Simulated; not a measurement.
# Memory against size: random wurtzite alloy of AlN and GaN (72 atoms) repeated, support functions

The cell holds 72 atoms: 18 Ga, 36 N and 18 Al. Cell: a = 9.451 Å, b = 9.452 Å, c = 10.167 Å, α = 90.0°, β = 90.0°, γ = 120.0°. It derives from AlN (wurtzite) and GaN, repeated 3×3×2. Wurtzite AlN, 3 x 3 x 2 conventional cells, 18 of 36 Al sites given to Ga at random (x = 0.500), lattice by Vegard's rule (a = 3.151 Å, c = 5.083 Å); not relaxed, displaced by a Gaussian of 0.02 Å.

Calculated with an electronic-structure code: Kohn-Sham DFT, PBE, PAW (set soft_2), localised support functions (medium); the typed cell is repeated and solved at Γ on 1 × NVIDIA GB200 with 32 threads of Arm Neoverse V2, shared host.

| atoms | memory planned on the GPU (GiB) | repeats | SCF cycles |
| --- | --- | --- | --- |
| 72 | 2.6 | 1×1×1 | 14 |
| 576 | ? | ? | ? |
| 1296 | 27 | 3×3×2 | 16 |
| 3456 | 79.1 | 4×4×3 | 17 |

**Question.** Fit a power law of the atom count to the rows given and interpolate to the withheld row.

Worked fit:

A power law y = A x^b is a line in u = ln x and v = ln y.

```
u = ln x  v = ln y
 4.27667  0.955511
 7.16704   3.29584
 8.14787   4.37071
```

With n = 3: mean u = 6.53052, mean v = 2.87402, Σ(u − ū)² = 8.1008, Σ(u − ū)(v − v̄) = 7.0132. Slope b = 7.0132 / 8.1008 = 0.86574; intercept a = v̄ − b ū = -2.7797.

At the withheld row u = 6.356, v = a + b u = 2.723, and y = exp(v).

Prediction at 576: 15.23 GiB. The run gave 11.9 GiB, so the fit is high by 3.3 GiB (28 % of the value).

The fitted exponent is 0.87. Between neighbouring rows, the withheld one included, the exponents are 0.73, 1.0 and 1.1, so one power law doesn't hold over the range. Among the rows given, the largest relative miss of the fit is at 1296, by 3.7 GiB (14 %).

Limits: One run a row. Whether the card's size bounds the plan at the largest cells wasn't tested.

Measured cost of this study's runs, whether or not they are used above (SCF, PBE, medium-accuracy support functions, AlGaN2, k-mesh 1×1×1, cutoff 420 eV), all on 1 × NVIDIA GB200 with 32 threads of Arm Neoverse V2, shared host:

| atoms | wall time |
| --- | --- |
| 72 | 3 s |
| 576 | 13 s |
| 1296 | 35 s |
| 3456 | 2.1 min |

[Logs are printed without paths, hosts, clocks, repeated set-up lines and the standing remarks that a program may print on its own settings, such as how far it seeks lower states.]

[Hosts, paths, dates, database ids (printed as entryN), source tags and the programs' standing remarks are cut or masked in the printed files.]
